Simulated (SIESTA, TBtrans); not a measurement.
## 13 atomic layers of ZnS(001), S-terminated, between Fe(100) leads (relaxed at zero bias, lead layers held): electron transport

A study of how the conductance of 13 atomic layers of ZnS(001), S-terminated, between Fe(100) leads (relaxed at zero bias, lead layers held) changes with the level of theory. The current runs along the third cell vector; the first and last atoms are layers of the leads.

Main program and level: SIESTA 5.4.2 and TBtrans 5.4.2; PBE, numerical atomic orbitals (DZP), PseudoDojo norm-conserving files converted to PSML; other levels are named step by step, in the first sound run; inputs show where later runs differ.

Most raw output is cut from this account.

## 1. Starting point

The cell holds 47 atoms: 34 Fe, 7 S and 6 Zn. Its edges and angles: a = 4.002 Å, b = 4.002 Å, c = 41.250 Å, α = 90.0°, β = 90.0°, γ = 90.0°. Regions: left electrode layer, 12 atoms (12 Fe); scattering region, 23 atoms (10 Fe, 7 S and 6 Zn); right electrode layer, 12 atoms (12 Fe). The structure's axis is c.

## 2. Relaxing the channel

Contact distances set the coupling to the leads, so they are relaxed before any transport step; the lead layers are held so that they stay copies of the electrode cell.

File RELAX.fdf:

```
SystemLabel RELAX
NumberOfAtoms 47
NumberOfSpecies 3
%block ChemicalSpeciesLabel
  1 26 Fe
  2 16 S
  3 30 Zn
%endblock ChemicalSpeciesLabel
LatticeConstant 1.0 Ang
%block LatticeVectors
  4.002224 0.000000 0.000000
  0.000000 4.002224 0.000000
  0.000000 0.000000 41.250048
%endblock LatticeVectors
AtomicCoordinatesFormat Ang
%block AtomicCoordinatesAndAtomicSpecies
  0.000000 0.000000 0.707500 1
  2.001112 2.001112 0.707500 1
  2.001112 0.000000 2.122500 1
  0.000000 2.001112 2.122500 1
  0.000000 0.000000 3.537500 1
  2.001112 2.001112 3.537500 1
  2.001112 0.000000 4.952500 1
  0.000000 2.001112 4.952500 1
  0.000000 0.000000 6.367500 1
  2.001112 2.001112 6.367500 1
  2.001112 0.000000 7.782500 1
  0.000000 2.001112 7.782500 1
  0.000000 0.000000 9.197500 1
  2.001112 2.001112 9.197500 1
  2.001112 0.000000 10.612500 1
  0.000000 2.001112 10.612500 1
  0.000000 0.000000 12.026024 2
  2.001112 0.000000 13.341274 3
  2.001112 2.001112 14.656524 2
  0.000000 2.001112 15.971774 3
  0.000000 0.000000 17.287024 2
  2.001112 0.000000 18.602274 3
  2.001112 2.001112 19.917524 2
  0.000000 2.001112 21.232774 3
  0.000000 0.000000 22.548024 2
  2.001112 0.000000 23.863274 3
  2.001112 2.001112 25.178524 2
  0.000000 2.001112 26.493774 3
  0.000000 0.000000 27.809024 2
  2.001112 0.000000 29.222548 1
  0.000000 2.001112 29.222548 1
  0.000000 0.000000 30.637548 1
  2.001112 2.001112 30.637548 1
  2.001112 0.000000 32.052548 1
  0.000000 2.001112 32.052548 1
  0.000000 0.000000 33.467548 1
  2.001112 2.001112 33.467548 1
  2.001112 0.000000 34.882548 1
  0.000000 2.001112 34.882548 1
  0.000000 0.000000 36.297548 1
  2.001112 2.001112 36.297548 1
  2.001112 0.000000 37.712548 1
  0.000000 2.001112 37.712548 1
  0.000000 0.000000 39.127548 1
  2.001112 2.001112 39.127548 1
  2.001112 0.000000 40.542548 1
  0.000000 2.001112 40.542548 1
%endblock AtomicCoordinatesAndAtomicSpecies
%block DM.InitSpin
  1 2.50
  2 2.50
  3 2.50
  4 2.50
  5 2.50
  6 2.50
  7 2.50
  8 2.50
  9 2.50
  10 2.50
  11 2.50
  12 2.50
  13 2.50
  14 2.50
  15 2.50
  16 2.50
  30 2.50
  31 2.50
  32 2.50
  33 2.50
  34 2.50
  35 2.50
  36 2.50
  37 2.50
  38 2.50
  39 2.50
  40 2.50
  41 2.50
  42 2.50
  43 2.50
  44 2.50
  45 2.50
  46 2.50
  47 2.50
%endblock DM.InitSpin
XC.Functional GGA
XC.Authors PBE
PAO.BasisSize DZP
PAO.EnergyShift 0.01 Ry
PAO.SplitNorm 0.15
Mesh.Cutoff 200 Ry
ElectronicTemperature 1200 K
Spin polarized
MaxSCFIterations 70
SCF.MustConverge true
SCF.DM.Tolerance 0.001
SCF.H.Tolerance 0.01 eV
SCF.Mixer.Method Pulay
SCF.Mixer.Weight 0.06
SCF.Mixer.History 8
WriteMullikenPop 1
%block kgrid.MonkhorstPack
  3 0 0 0.0
  0 3 0 0.0
  0 0 1 0.0
%endblock kgrid.MonkhorstPack
MD.TypeOfRun Broyden
MD.Steps 14
MD.MaxForceTol 0.1 eV/Ang
MD.MaxDispl 0.15 Ang
Geometry.Must.Converge false
WriteForces true
WriteMDXmol true
%block Geometry.Constraints
  atom [1 -- 12]
  atom [36 -- 47]
%endblock Geometry.Constraints
```

Started as:

```sh
> OMP_NUM_THREADS=1 mpirun -n 8 siesta RELAX.fdf > relax.out
```

Elapsed: 15 min, on 8 MPI ranks of Arm Neoverse V1, shared host; peak memory 1.9 GiB.

The steps of the relaxation:

```csv
step,energy less that of the first step (eV)
1,0.0000
2,-0.0415
3,-0.1219
4,-0.1242
```

The atoms that moved most (Å):

```csv
atom,dx,dy,dz,length
Zn18,0.000,0.000,0.059,0.059
S29,0.000,0.000,0.057,0.057
Zn28,0.000,0.000,-0.057,0.057
S17,0.000,0.000,-0.057,0.057
Fe30,0.000,0.000,-0.053,0.053
Fe16,0.000,0.000,0.050,0.050
Fe32,0.000,0.000,0.017,0.017
Fe33,0.000,0.000,0.016,0.016
```

This step gave:

- free energy: -152152.4810 eV
- Fermi energy: -3.363 eV
- orbitals: 851
- largest force component on a free atom: 0.09658 eV/Å
- geometry steps: 5

Mulliken moment by element, in μB:

```csv
element,atoms,mean,spread (r.m.s.),least,largest
Fe,34,2.30,0.13,2.21,2.68
S,7,0.02,0.02,0.00,0.06
Zn,6,0.00,0.00,0.00,0.00
```

The atoms farthest from the mean of their element:

```csv
atom,"x, y, z (Å)",Mulliken moment (μB)
Fe30,"2.00, 0.00, 29.17",2.68
Fe16,"0.00, 2.00, 10.66",2.68
Fe15,"2.00, 0.00, 10.60",2.53
Fe31,"0.00, 2.00, 29.23",2.52
Fe33,"2.00, 2.00, 30.65",2.45
Fe14,"2.00, 2.00, 9.18",2.45
Fe8,"0.00, 2.00, 4.95",2.21
Fe32,"0.00, 0.00, 30.65",2.38
```

The path lists 4 of the run's 5 geometries; the energy of the last one is missing from the table. From the first geometry to the last the energy changes by -0.128 eV.

## 3. One principal layer of the lead

This step: PBE, numerical atomic orbitals (DZP), PseudoDojo norm-conserving files converted to PSML; periodic bulk run (SIESTA 5.4.2).

System of this step: principal layer of the lead. The cell holds 12 atoms: 12 Fe. Its edges and angles: a = 4.002 Å, b = 4.002 Å, c = 8.490 Å, α = 90.0°, β = 90.0°, γ = 90.0°. The structure's axis is c.

The half-infinite leads enter through self-energies, which come from the Hamiltonian of one bulk principal layer. This run also gives the lead's Fermi level, to which the junction is matched.

File ELEC.fdf:

```
SystemLabel ELEC
NumberOfAtoms 12
NumberOfSpecies 3
%block ChemicalSpeciesLabel
  1 26 Fe
  2 16 S
  3 30 Zn
%endblock ChemicalSpeciesLabel
LatticeConstant 1.0 Ang
%block LatticeVectors
  4.002224 0.000000 0.000000
  0.000000 4.002224 0.000000
  0.000000 0.000000 8.490000
%endblock LatticeVectors
AtomicCoordinatesFormat Ang
%block AtomicCoordinatesAndAtomicSpecies
  0.000000 0.000000 0.707500 1
  2.001112 2.001112 0.707500 1
  2.001112 0.000000 2.122500 1
  0.000000 2.001112 2.122500 1
  0.000000 0.000000 3.537500 1
  2.001112 2.001112 3.537500 1
  2.001112 0.000000 4.952500 1
  0.000000 2.001112 4.952500 1
  0.000000 0.000000 6.367500 1
  2.001112 2.001112 6.367500 1
  2.001112 0.000000 7.782500 1
  0.000000 2.001112 7.782500 1
%endblock AtomicCoordinatesAndAtomicSpecies
%block DM.InitSpin
  1 2.50
  2 2.50
  3 2.50
  4 2.50
  5 2.50
  6 2.50
  7 2.50
  8 2.50
  9 2.50
  10 2.50
  11 2.50
  12 2.50
%endblock DM.InitSpin
XC.Functional GGA
XC.Authors PBE
PAO.BasisSize DZP
PAO.EnergyShift 0.01 Ry
PAO.SplitNorm 0.15
Mesh.Cutoff 300 Ry
ElectronicTemperature 300 K
Spin polarized
MaxSCFIterations 200
SCF.MustConverge true
SCF.DM.Tolerance 0.0001
SCF.H.Tolerance 0.001 eV
SCF.Mixer.Method Pulay
SCF.Mixer.Weight 0.05
SCF.Mixer.History 10
WriteMullikenPop 1
%block kgrid.MonkhorstPack
  6 0 0 0.0
  0 6 0 0.0
  0 0 12 0.0
%endblock kgrid.MonkhorstPack
Diag.ParallelOverK true
TS.HS.Save true
TS.DE.Save true
```

Started as:

```sh
> OMP_NUM_THREADS=1 mpirun -n 8 siesta ELEC.fdf > periodic.lead.out
```

The job ended after 55 s (8 MPI ranks; peak memory 1.7 GiB).

This step gave:

* free energy: -40915.9490 eV
* Fermi energy: -4.727 eV
* orbitals: 228
* largest coupling past the next principal layer: 0 eV

Mulliken moment by atom:

```csv
atom,Mulliken moment (μB)
Fe1,2.22
Fe2,2.22
Fe3,2.22
Fe4,2.22
Fe5,2.22
Fe6,2.22
Fe7,2.22
Fe8,2.22
Fe9,2.22
Fe10,2.22
Fe11,2.22
Fe12,2.22
```

SIESTA lists orbital radii in bohr. The longest on the lead's atoms, 6.58 bohr, is 3.48 Å, so two such orbitals overlap up to 6.96 Å; the nearest atoms of layers two apart are 10.11 Å apart. The projectors of the pseudopotentials let the Hamiltonian reach a little farther than the overlap.

The open system couples each principal layer to its neighbours alone. The stored Hamiltonian has no element past the next layer.

## 4. Self-consistent junction, 0 V, case PBE, DZP, periodic

This step: PBE, numerical atomic orbitals (DZP), PseudoDojo norm-conserving files converted to PSML; periodic run of the junction (SIESTA 5.4.2).

System of this step: 13 atomic layers of ZnS(001), S-terminated, between Fe(100) leads as built, then relaxed. The cell holds 47 atoms: 34 Fe, 7 S and 6 Zn. Cell: a = 4.002 Å, b = 4.002 Å, c = 41.250 Å, α = 90.0°, β = 90.0°, γ = 90.0°. Regions: left electrode layer, 12 atoms (12 Fe); scattering region, 23 atoms (10 Fe, 7 S and 6 Zn); right electrode layer, 12 atoms (12 Fe). The structure's axis is c.

The junction runs as a periodic cell, and its Hamiltonian is saved for the transmission.

File DEV.fdf:

```
SystemLabel DEV
NumberOfAtoms 47
NumberOfSpecies 3
%block ChemicalSpeciesLabel
  1 26 Fe
  2 16 S
  3 30 Zn
%endblock ChemicalSpeciesLabel
LatticeConstant 1.0 Ang
%block LatticeVectors
  4.002224 0.000000 0.000000
  0.000000 4.002224 0.000000
  0.000000 0.000000 41.250048
%endblock LatticeVectors
AtomicCoordinatesFormat Ang
%block AtomicCoordinatesAndAtomicSpecies
  0.000000 0.000000 0.707500 1
  2.001112 2.001112 0.707500 1
  2.001112 0.000000 2.122500 1
  0.000000 2.001112 2.122500 1
  0.000000 0.000000 3.537500 1
  2.001112 2.001112 3.537500 1
  2.001112 0.000000 4.952500 1
  0.000000 2.001112 4.952500 1
  0.000000 0.000000 6.367500 1
  2.001112 2.001112 6.367500 1
  2.001112 0.000000 7.782500 1
  0.000000 2.001112 7.782500 1
  0.000000 -0.000000 9.184347 1
  2.001112 2.001112 9.184659 1
  2.001112 0.000000 10.601529 1
  0.000000 2.001112 10.662586 1
  -0.000000 0.000000 11.969353 2
  2.001112 -0.000000 13.400583 3
  2.001112 2.001112 14.665884 2
  -0.000000 2.001112 15.981247 3
  0.000000 0.000000 17.285964 2
  2.001112 0.000000 18.606121 3
  2.001112 2.001112 19.918472 2
  -0.000000 2.001112 21.233911 3
  0.000000 0.000000 22.550927 2
  2.001112 -0.000000 23.857553 3
  2.001112 2.001112 25.170411 2
  0.000000 2.001112 26.437065 3
  0.000000 0.000000 27.866274 2
  2.001112 0.000000 29.169276 1
  0.000000 2.001112 29.233770 1
  0.000000 0.000000 30.654161 1
  2.001112 2.001112 30.653930 1
  2.001112 -0.000000 32.058117 1
  -0.000000 2.001112 32.061525 1
  0.000000 0.000000 33.467548 1
  2.001112 2.001112 33.467548 1
  2.001112 0.000000 34.882548 1
  0.000000 2.001112 34.882548 1
  0.000000 0.000000 36.297548 1
  2.001112 2.001112 36.297548 1
  2.001112 0.000000 37.712548 1
  0.000000 2.001112 37.712548 1
  0.000000 0.000000 39.127548 1
  2.001112 2.001112 39.127548 1
  2.001112 0.000000 40.542548 1
  0.000000 2.001112 40.542548 1
%endblock AtomicCoordinatesAndAtomicSpecies
%block DM.InitSpin
  1 2.50
  2 2.50
  3 2.50
  4 2.50
  5 2.50
  6 2.50
  7 2.50
  8 2.50
  9 2.50
  10 2.50
  11 2.50
  12 2.50
  13 2.50
  14 2.50
  15 2.50
  16 2.50
  30 2.50
  31 2.50
  32 2.50
  33 2.50
  34 2.50
  35 2.50
  36 2.50
  37 2.50
  38 2.50
  39 2.50
  40 2.50
  41 2.50
  42 2.50
  43 2.50
  44 2.50
  45 2.50
  46 2.50
  47 2.50
%endblock DM.InitSpin
XC.Functional GGA
XC.Authors PBE
PAO.BasisSize DZP
PAO.EnergyShift 0.01 Ry
PAO.SplitNorm 0.15
Mesh.Cutoff 300 Ry
ElectronicTemperature 300 K
Spin polarized
MaxSCFIterations 200
SCF.MustConverge true
SCF.DM.Tolerance 0.0001
SCF.H.Tolerance 0.001 eV
SCF.Mixer.Method Pulay
SCF.Mixer.Weight 0.05
SCF.Mixer.History 10
WriteMullikenPop 1
%block kgrid.MonkhorstPack
  6 0 0 0.0
  0 6 0 0.0
  0 0 2 0.0
%endblock kgrid.MonkhorstPack
%block TS.Elecs
  Left
  Right
%endblock TS.Elecs
%block TS.Elec.Left
  HS ELEC.TSHS
  DM-init bulk
  chemical-potential Left
  semi-inf-direction -A3
  electrode-position 1
  bulk true
  Eta 0.0001 eV
  Out-of-core true
  tbt.Out-of-core false
%endblock TS.Elec.Left
%block TS.Elec.Right
  HS ELEC.TSHS
  DM-init bulk
  chemical-potential Right
  semi-inf-direction +A3
  electrode-position end -1
  bulk true
  Eta 0.0001 eV
  Out-of-core true
  tbt.Out-of-core false
%endblock TS.Elec.Right
%block TS.ChemPots
  Left
  Right
%endblock TS.ChemPots
%block TS.ChemPot.Left
  mu V/2
  contour.eq
    begin
      C-Left
      T-Left
    end
%endblock TS.ChemPot.Left
%block TS.Contour.C-Left
  part circle
  from -150.0 eV + V/2 to -10 kT + V/2
  points 40
  method g-legendre
%endblock TS.Contour.C-Left
%block TS.Contour.T-Left
  part tail
  from prev to inf
  points 10
  method g-fermi
%endblock TS.Contour.T-Left
%block TS.ChemPot.Right
  mu -V/2
  contour.eq
    begin
      C-Right
      T-Right
    end
%endblock TS.ChemPot.Right
%block TS.Contour.C-Right
  part circle
  from -150.0 eV - V/2 to -10 kT - V/2
  points 40
  method g-legendre
%endblock TS.Contour.C-Right
%block TS.Contour.T-Right
  part tail
  from prev to inf
  points 10
  method g-fermi
%endblock TS.Contour.T-Right
TS.Elecs.Neglect.Principal true
TS.Contours.Eq.Pole 2.5 eV
%block TS.Contours.nEq
  neq
%endblock TS.Contours.nEq
%block TS.Contour.nEq.neq
  part line
  from -|V|/2 - 5 kT to |V|/2 + 5 kT
  delta 0.02 eV
  method mid-rule
%endblock TS.Contour.nEq.neq
Diag.ParallelOverK true
SaveElectrostaticPotential true
DM.UseSaveDM true
SolutionMethod diagon
TS.HS.Save true
```

Started as:

```sh
> OMP_NUM_THREADS=1 mpirun -n 8 siesta DEV.fdf > periodic.scf0.out
```

The job ended after 51 min (8 MPI ranks; peak memory 2.9 GiB).

Numbers from this step:

| Quantity | Value |
| --- | --- |
| free energy | -152151.5525 eV |
| Fermi energy | -3.308 eV |
| orbitals | 851 |

Mulliken moment by element, in μB:

```csv
element,atoms,mean,spread (r.m.s.),least,largest
Fe,34,2.30,0.15,2.19,2.75
S,7,0.02,0.02,0.00,0.05
Zn,6,0.00,0.00,0.00,0.01
```

The atoms farthest from the mean of their element:

```csv
atom,"x, y, z (Å)",Mulliken moment (μB)
Fe30,"2.00, 0.00, 29.17",2.75
Fe16,"0.00, 2.00, 10.66",2.75
Fe15,"2.00, 0.00, 10.60",2.50
Fe31,"0.00, 2.00, 29.23",2.50
Fe33,"2.00, 2.00, 30.65",2.48
Fe14,"2.00, 2.00, 9.18",2.47
Fe32,"0.00, 0.00, 30.65",2.43
Fe13,"0.00, 0.00, 9.18",2.42
```

This run is periodic; the leads' self-energies come in only at the next step.

[end of part 1 of 3]

[Logs are printed without paths, hosts, clocks, repeated set-up lines and the standing remarks that a program may print on its own settings, such as how far it seeks lower states.]

[Hosts, paths, dates, database ids (printed as entryN), source tags and the programs' standing remarks are cut or masked in the printed files.]
